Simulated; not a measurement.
# Simulated STM of Cr monolayer on Ru(0001), started antiferromagnetic, part 3 of 5

What would an STM show on Cr monolayer on Ru(0001), started antiferromagnetic at several biases?

Plane-wave DFT, PBE, built-in PAW (the session's first sound run).

So far, work function, upper face (eV): step 2 (relaxing the slab) 4.70.

## Step 3: Images and spectra (continued)

Level of this step: plane-wave DFT, PBE, built-in PAW; Tersoff-Hamann images.

Projected DOS per atom over height of the atomic layer and energy from the Fermi level. Layers: Ru2 Ru2 Ru2 Ru2 Cr2 from below.

Values in states/eV, 22 rows by 5 columns, each cell a mean:
```
0.22 0.22 0.23 0.24 0.30
0.22 0.21 0.21 0.26 0.45
0.26 0.23 0.24 0.30 0.78
0.26 0.22 0.26 0.50 1.78
0.42 0.33 0.44 0.88 2.57
0.91 1.12 1.28 1.40 2.06
1.39 1.85 1.76 1.15 1.37
1.40 1.31 1.13 0.84 1.00
1.69 1.34 1.15 0.86 1.51
1.23 0.85 0.76 0.91 1.49
1.47 0.78 0.93 1.14 1.98
1.55 0.80 0.98 1.25 2.20
1.52 0.94 1.27 1.30 2.50
1.76 1.15 1.20 1.46 1.24
2.59 1.60 1.65 1.22 1.29
1.63 1.58 1.74 1.41 1.02
1.36 1.34 1.46 1.60 0.97
0.96 0.97 1.10 1.25 0.61
1.39 1.31 1.24 1.37 0.46
1.09 1.24 1.12 1.47 0.28
1.09 1.42 1.22 1.90 0.56
1.22 1.30 1.00 1.50 0.37
```
Columns: height of the atomic layer (Å) from 8.5 to 17.0; rows upwards: energy from the Fermi level (eV) from -4.97 to 3.92.

Spin density in the ca plane at fractional y = 0.000, with atoms of Ru and Cr within 0.2 Å of it.

Ten even steps from '0' (-2.8 e/Å³) to '9' (2.9 e/Å³), each cell a mean:
```
44444444444444444444445578655444444444444444
44444444444444444444444555554444444444444444
44444444444444444444444455544444444444444444
44444444444444444444444444444444444444444444
44444444444444444444444444444444444444444444
44444444444444444444444432344444444444444444
44444444444444444444444310244444444444444444
44444444444444444444444421344444444444444444
44444444444444444444444443444444444444444444
44444444444444444444444444444444444444444444
44444444444444444444444444444444444444444444
44444444444444444444444555554444444444444444
44444444444444444444445566555444444444444444
44444444444444444444445589755444444444444444
```
Columns run along c (16.0 Å, from fractional 0.31 to 0.94 of the cell), rows up along a (5.4 Å). Atoms in or near the plane, at fractional coordinates: Ru at (0.33, 0.00), Ru at (0.33, 0.50), Ru at (0.50, 0.00), Ru at (0.50, 0.50), Cr at (0.67, 0.00), Cr at (0.67, 0.50).

Band density in the ca plane at fractional y = 0.000, with atoms of Ru and Cr within 0.2 Å of it.

Values in units of 1e-2 Å⁻³, 8 rows by 16 columns, each cell a mean:
```
1.5 0.7 0.1 0.1 0.7 0.5 0.1 0.1 0.9 2.2 0.3 0.0 0.0 0.0 0.0 0.0
0.3 0.1 0.4 0.2 0.1 0.1 0.3 0.4 0.1 0.3 0.2 0.0 0.0 0.0 0.0 0.0
0.5 0.1 0.2 0.2 0.2 0.2 0.2 0.2 0.2 0.4 0.2 0.0 0.0 0.0 0.0 0.0
2.1 1.0 0.0 0.1 0.9 0.7 0.1 0.1 1.6 3.0 0.3 0.0 0.0 0.0 0.0 0.0
1.6 0.7 0.1 0.1 0.7 0.5 0.1 0.1 0.9 2.2 0.3 0.0 0.0 0.0 0.0 0.0
0.3 0.1 0.4 0.2 0.1 0.1 0.3 0.4 0.1 0.3 0.2 0.0 0.0 0.0 0.0 0.0
0.5 0.1 0.2 0.2 0.2 0.2 0.2 0.2 0.2 0.4 0.2 0.0 0.0 0.0 0.0 0.0
2.1 1.0 0.0 0.1 0.9 0.7 0.1 0.1 1.6 3.1 0.3 0.0 0.0 0.0 0.0 0.0
```
Columns run along c (16.0 Å, from fractional 0.31 to 0.94 of the cell), rows up along a (5.4 Å). Atoms in or near the plane, at fractional coordinates: Ru at (0.33, 0.00), Ru at (0.33, 0.50), Ru at (0.50, 0.00), Ru at (0.50, 0.50), Cr at (0.67, 0.00), Cr at (0.67, 0.50).

Band density in the ca plane at fractional y = 0.000, with atoms of Ru and Cr within 0.2 Å of it.

Ten steps, logarithmic in the rise over the least value, from '0' (0.00 Å⁻³) to '9' (0.65 Å⁻³), each cell a mean:
```
67763111112456642111113689753210000000000000
55542122211345431222222456543210000000000000
33321133321122211244322234432210000000000000
22211234321122211244332223332210000000000000
44432123321234321233332344433210000000000000
66653112112356542122222578653210000000000000
77764101101466642111113699853210000000000000
67763111112456642111113689753210000000000000
55542122211345431222222466543210000000000000
33321133321122211234322234432210000000000000
22211234321122211244332223332210000000000000
44432123321234321233332344433210000000000000
66653112112356542122222477643210000000000000
77764101101466642111113699853210000000000000
```
Columns run along c (16.0 Å, from fractional 0.31 to 0.94 of the cell), rows up along a (5.4 Å). Atoms in or near the plane, at fractional coordinates: Ru at (0.33, 0.00), Ru at (0.33, 0.50), Ru at (0.50, 0.00), Ru at (0.50, 0.50), Cr at (0.67, 0.00), Cr at (0.67, 0.50).

By hand: a state at energy E under a flat barrier decays with κ = 0.512 √(barrier in eV) Å⁻¹. For the window at +0.05 V the mean barrier is 4.71 − (+0.03) = 4.69 eV, so κ = 1.11 Å⁻¹ for states at the zone centre; the fit gives 1.08 Å⁻¹. It is smaller, as where the barrier has not reached its full height so near the surface.

Over the biases and setpoints the corrugation runs from 0.0030 to 0.090 Å.

## Step 4: Another functional: hamiltonian.xc = "r2scan"

This step: plane-wave DFT, r2SCAN, built-in PAW; Tersoff-Hamann images, but for the change named below.

The geometry is kept and the functional is r2SCAN; other changes against the main runs: but for the change named below files and cutoff 420 → 500.

File input.yaml:

```yaml
crystal:
  lattice:
    - [5.4, 0.0, 0.0]
    - [1.35, 2.3382685902, 0.0]
    - [0.0, 0.0, 25.4920843836]
  atoms:
    - { symbol: Ru, position: [0.0, 0.0, 0.3334368376] }
    - { symbol: Ru, position: [0.5, 0.0, 0.3334368376] }
    - { symbol: Ru, position: [0.33333333, 0.66666667, 0.4173217003] }
    - { symbol: Ru, position: [0.83333333, 0.66666667, 0.4173217003] }
    - { symbol: Ru, position: [-0.0003879293, 0.0003879293, 0.5008725578] }
    - { symbol: Ru, position: [0.4996120701, 0.0003879299, 0.5008725577] }
    - { symbol: Ru, position: [0.3349813136, 0.6650186864, 0.5870267104] }
    - { symbol: Ru, position: [0.8349813126, 0.6650186874, 0.5870267099] }
    - { symbol: Cr, position: [-0.0039829508, 0.0039829508, 0.6679271277], spin: 3.0 }
    - { symbol: Cr, position: [0.4960170493, 0.0039829507, 0.6679271286], spin: -3.0 }
magnetization:
  spin_polarized: true
kpoints:
  mp_grid: { grid: [12, 24, 1] }
hamiltonian:
  xc: r2scan
scf:
  occupations: { method: fermi_dirac, width: 0.05 }
  convergence: { dr2_threshold: 1.0e-09 }
  n_extra_bands: 22
efield:
  axis: 3
  dipole_correction: true
  ramp_position: 0.97
  ramp_width: 0.06
output:
  band_densities: [{ e_range: [-0.4, 0] }, { e_range: [0, 0.4] }]
  write_potential: true
  write_density: true
  volumetric_format: npy
```

On the command line:

```sh
$ dft run input.yaml --threads 8 --pin off --max-ram 12288MiB --backend cpu --events-out ev --progress --plain --runs-dir out
```

Numbers of over 12 decimals in the logs are rounded to 6 here.

The program printed:

```text
[...]
Crystal: 10 atoms, lattice volume = 321.880 Å³
Basis set: ecut = 500 eV, 8117 PW (Γ), exchange–correlation on 160×80×768 points (64 copies of the dense FFT grid, shifted against one another)
Bands: 100, of which v1, the nominal top of the filled ones, is band 78 counted from 1 (77 counted from 0)
Symmetry: 2 space group operations
k-points: 85 of 288 (time reversal used)
[...]
Starting moments: Σ|m| = 6 μB on 2 of 10 sites
[...]
SCF iter   1: F=—  HF=-53891.626240 eV  |F-HF|=—  |Δ(HF+E_count)|=         —  Δρ=3.98e-2 (↑3.98e-2 ↓3.98e-2)  dr2=4.26e1  dr2_τ=1.48e-1  dr2_m=6.33e-2  M=-0.000 μB ∫|m|=5.715 μB  β_m=0.30  ethr=3.10e-3  p=0.000 e·Å  D=2.00e-6 V/Å  ΔV_dip=-0.00 eV  dr2_dipole=1.70e0  V_vac-E_F(+/−)=6.16/6.16 eV  ⟨swp⟩=7.6  Hψ=68800  notcnv=0  defer=446
[...]
SCF iter  28: F=-53886.244498 eV  HF=-53886.244498 eV  |F-HF|=3.20e-10  |Δ(HF+E_count)|=   3.27e-9  Δρ=3.50e-7 (↑3.50e-7 ↓3.50e-7)  dr2=8.65e-10  dr2_τ=6.95e-12  dr2_m=3.04e-10  M=-0.000 μB ∫|m|=8.009 μB  ethr=1.00e-12  p=0.024 e·Å  D=1.33e-2 V/Å  ΔV_dip=-0.34 eV  dr2_dipole=2.45e-10  V_vac-E_F(+/−)=4.76/5.10 eV  ⟨swp⟩=12.1  Hψ=78060  notcnv=0
SCF 1 converged in 28 iterations: F = -53886.244498 eV  dr2 = 8.65e-10
[...]
this state was not tested for a lower state beside it, because the mixer in use, unlike msr1, does not test its closes by its own steps (another_mixer; see scf.mixing.algorithm and scf.lower_state_search)
SCF converged after 28 iterations
Magnetization: -0.0000 μB (78.0000 up, 78.0000 down)
Absolute magnetization: 8.0205 μB (∫|ρ↑−ρ↓|, with the PAW one-centre terms)
[...]
Per-site moments (μB) at R_I (Å): [(0.090475, 1.091587), (-0.090475, 1.091587), (0.079220, 1.088530), (-0.079220, 1.088530), (-0.00734763, 1.088530), (0.0073476, 1.088530), (0.128779, 1.063163), (-0.128779, 1.063163), (3.105114, 1.063163), (-3.105114, 1.063163)]
Free energy (F): -53886.244498 eV
[...]
Internal energy: -53886.164330 eV  (E = F + TS)
E sigma→0 (E₀):  -53886.204414 eV
Entropy (-TS):   -0.080168 eV (-8.017 meV/atom)
Fermi energy:    6.479588 eV
Dipole field:    D = 0.013349 V/Å  (p = 0.023746 e·Å, saw-weighted, corrected)
Work function:   Φ+ = 4.7569 eV   Φ− = 5.0972 eV
[...]
--- Band table (eV; the first three rows and the last of 170) ---
  k-point 0 ↑: bands = [... 74 lower, 5.8881, 6.3128, 6.4301, 6.5729, 6.6397, 7.0170, 7.0891, 7.3031, ... 18 higher]
  k-point 1 ↑: bands = [... 74 lower, 5.8625, 6.2393, 6.3971, 6.4973, 6.5881, 6.8878, 7.0564, 7.1072, ... 18 higher]
  k-point 2 ↑: bands = [... 74 lower, 5.7582, 6.0204, 6.2225, 6.3901, 6.4591, 6.5572, 6.8761, 6.9980, ... 18 higher]
  k-point 84 ↓: bands = [... 74 lower, 5.7391, 6.0983, 6.6124, 6.6587, 6.8358, 7.0197, 7.1675, 7.7156, ... 18 higher]
--- Band densities, each state counted as filled ---
  window                                       electrons  max residual (eV)  cut levels
  e_range: [-0.4, 0]                 2.156250 + 2.156250             3.3e-6           0
  e_range: [0, 0.4]                  1.923611 + 1.923611             6.9e-6           0
```

Run time: 16 min. Hardware: 8 threads of Arm Neoverse N1, shared host; peak memory 7.4 GiB.

Numbers from this step:

* energy at zero smearing: -53886.2044 eV
* work function, upper face: 4.757 eV
* work function, lower face: 5.097 eV
* dipole along the normal: 0.02375 e·Å
* decay constant at -0.4 V: 1.154 Å⁻¹
* decay constant at +0.4 V: 1.158 Å⁻¹
* step between the vacuum levels: -0.3403 eV

Tip height over the top atom over a1 and a2. Constant current at the density 1.897e-03 e/Å^3, sample bias -0.4 V.

Ten even steps from '0' (2.488 Å) to '9' (2.521 Å):
```
99863102479986310247
89963101368996310136
89864101358986410135
68864200246886420024
57764200135776420013
46653200024665320002
34543100013454310001
23433100012343310001
23332100012333210001
22221100012222110001
22211101112221110111
22110011222211001122
33210012333321001233
43210012344321001234
54310013455431001345
66420013566642001356
87531013578753101357
88631013578863101357
99742113589974211358
99853112579985311257
```
Columns: a1 from 0 to 0.95; rows upwards: a2 from 0 to 0.95.

Tip height over the top atom over a1 and a2. Constant current at the density 1.897e-03 e/Å^3, sample bias -0.4 V, tip polarisation 0.4 along the up spin.

Ten even steps from '_' (2.40 Å) to '@' (2.60 Å):
```
@@@@@@%%**++--::..______..::--==++##%%@@
@@@@@@%%**++--::..______..::--==++**%%@@
@@@@@@%%**++--::..______..::--==++**%%@@
@@@@@@%%##++--::..______..::--==++**##%%
@@@@@@%%**++--::..______..::--==++**##%%
@@@@%%%%**++--::..______..::--==++**##%%
%%%%%%##**++--::..______....--==++**##%%
%%%%%%##**++--::..______....--==++**##%%
%%%%%%##**++--::..________..--==++**##%%
%%%%%%##**==--::..________..--==++**##%%
%%%%####**==--::..________..--==++**##%%
%%%%####++==--::..________..--==++**##%%
%%%%####++==--::..________..--==++##%%%%
@@%%%%##++==--::..________..--==++##%%%%
@@%%%%##++==--::..________..--==**##%%@@
@@@@%%##++==--::..______....--==**##%%@@
@@@@%%##**==--::..______....--==**##%%@@
@@@@%%##**==--::..______....--==++##%%@@
@@@@@@##**==--::..______....--==++##%%@@
@@@@@@%%**==--::..______..::--==++##%%@@
```
Columns: a1 from 0 to 0.95; rows upwards: a2 from 0 to 0.95.

Tip height over the top atom over a1 and a2. Constant current at the density 1.360e-03 e/Å^3, sample bias +0.4 V.

Values in Å, 12 rows by 16 columns, each cell a mean:
```
2.518 2.512 2.504 2.498 2.499 2.504 2.512 2.518 2.518 2.512 2.504 2.498 2.499 2.504 2.512 2.518
2.510 2.509 2.504 2.497 2.491 2.491 2.497 2.504 2.510 2.509 2.504 2.497 2.491 2.491 2.497 2.504
2.498 2.503 2.503 2.497 2.487 2.481 2.482 2.488 2.498 2.503 2.503 2.497 2.487 2.481 2.482 2.488
2.484 2.494 2.500 2.498 2.488 2.477 2.471 2.473 2.484 2.494 2.500 2.498 2.488 2.477 2.471 2.473
2.473 2.486 2.497 2.500 2.493 2.480 2.469 2.465 2.473 2.486 2.497 2.500 2.493 2.480 2.469 2.465
2.467 2.480 2.495 2.504 2.501 2.489 2.474 2.465 2.467 2.480 2.495 2.504 2.501 2.489 2.474 2.465
2.469 2.478 2.494 2.507 2.511 2.503 2.488 2.474 2.469 2.478 2.494 2.507 2.511 2.503 2.488 2.474
2.477 2.481 2.494 2.509 2.519 2.516 2.504 2.488 2.477 2.481 2.494 2.509 2.519 2.516 2.504 2.488
2.489 2.486 2.495 2.509 2.523 2.526 2.518 2.504 2.489 2.486 2.495 2.509 2.523 2.526 2.518 2.504
2.503 2.495 2.497 2.507 2.522 2.530 2.529 2.519 2.503 2.495 2.497 2.507 2.522 2.530 2.529 2.519
2.514 2.503 2.500 2.505 2.517 2.527 2.531 2.526 2.514 2.503 2.500 2.505 2.517 2.527 2.531 2.526
2.520 2.510 2.502 2.501 2.509 2.518 2.525 2.527 2.520 2.510 2.502 2.501 2.509 2.518 2.525 2.527
```
Columns: a1 from 0 to 0.95; rows upwards: a2 from 0 to 0.95.

Tip height over the top atom over a1 and a2. Constant current at the density 1.360e-03 e/Å^3, sample bias +0.4 V, tip polarisation 0.4 along the up spin.

Ten even steps from '0' (2.39 Å) to '9' (2.61 Å):
```
98865321100112457899
98865421100112356789
88865421000112346788
88765421000112345678
77765421000122345667
77765421000123345566
66665421000123445556
66655421000123455556
55554321000124556655
55554321000134566666
55554321000134567766
65544321000134677776
65544321000134678887
76544321100134678888
76554322100124678998
87654322100124678999
87654322100124578999
98754322100123578999
98764322110123568999
98765321100113467899
```
Columns: a1 from 0 to 0.95; rows upwards: a2 from 0 to 0.95.

Site moment by atom:

```
atom  site moment (μB)
 Ru1              0.09
 Ru2             -0.09
 Ru3              0.08
 Ru4             -0.08
 Ru5             -0.01
 Ru6              0.01
 Ru7              0.13
 Ru8             -0.13
 Cr9              3.11
Cr10             -3.11
```

The work function comes to 4.76 eV, +0.04 eV from the first level.

(Continued in part 4 of 5.)

[Logs are printed without paths, hosts, clocks, repeated set-up lines and the standing remarks that a program may print on its own settings, such as how far it seeks lower states.]

[Hosts, paths, dates, database ids (printed as entryN), source tags and the programs' standing remarks are cut or masked in the printed files.]
